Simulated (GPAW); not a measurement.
Computed results, one entry a study.

## A Sn chain with a Mg atom bridging one bond: transmission at several levels

The cell holds 11 atoms: 10 Sn and 1 Mg. Its edges and angles: a = 9.000 Å, b = 9.000 Å, c = 27.700 Å, α = 90.0°, β = 90.0°, γ = 90.0°. Regions: left lead, 5 atoms (5 Sn); channel, 1 atom (1 Mg); right lead, 5 atoms (5 Sn). Vacuum lies along a and b. The structure is stacked along c, and the current runs across the ab planes.

```xyz
11
Lattice="9.0000 0.0000 0.0000 0.0000 9.0000 0.0000 0.0000 0.0000 27.7000" Properties=species:S:1:pos:R:3
Sn    4.5000    4.5000    1.3750
Sn    4.5000    4.5000    4.1250
Sn    4.5000    4.5000    6.8750
Sn    4.5000    4.5000    9.6250
Sn    4.5000    4.5000   12.3750
Mg    6.8994    4.5000   13.8500
Sn    4.5000    4.5000   15.3250
Sn    4.5000    4.5000   18.0750
Sn    4.5000    4.5000   20.8250
Sn    4.5000    4.5000   23.5750
Sn    4.5000    4.5000   26.3250
```

```yaml
method: GPAW LCAO, PAW setups; Landauer transmission from Green's functions with principal layers (ASE), zero bias (and 1 further level or step)
program: GPAW 26.7.0
settings_of_one_run: DZP basis, PBE, grid spacing 0.2 Å, smearing width 0.1 eV, energies (-2, 2, 0.05) eV, broadening 0.0001 eV, 1×1×3 SCF mesh, 14 k-points along the leads, period 8.25 Å, temperature 200 K, bias (0.1, 0.2, 0.5, 1, 1.5, 2) V
cost: 6 runs, 5.3 min in all on 1 thread of Arm Neoverse N1, shared host (the runs of this entry)
notes: The geometry was built from estimated bond lengths and not relaxed, so the numbers describe this model structure. Spin-orbit coupling is left out, which matters for the heavy atoms here. The currents use the zero-bias T(E) throughout, which holds only while the bias is small against the distance to the nearest feature.
conductance: 2.83 G₀
transmission_at_the_fermi_level_mean_of_the_spins: 2.84
thermopower: about 0 (under 1.5 μV/K)
```

In the dzp basis the junction conducts 2.83 G₀ at 200 K, with T = 2.84 a spin at the Fermi level; the sz basis reaches that conductance within 10 %. At the Fermi level the three most open eigenchannels pass 0.99, 0.95 and 0.90.

[Logs are printed without paths, hosts, clocks, repeated set-up lines and the standing remarks that a program may print on its own settings, such as how far it seeks lower states.]

[Hosts, paths, dates, database ids (printed as entryN), source tags and the programs' standing remarks are cut or masked in the printed files.]
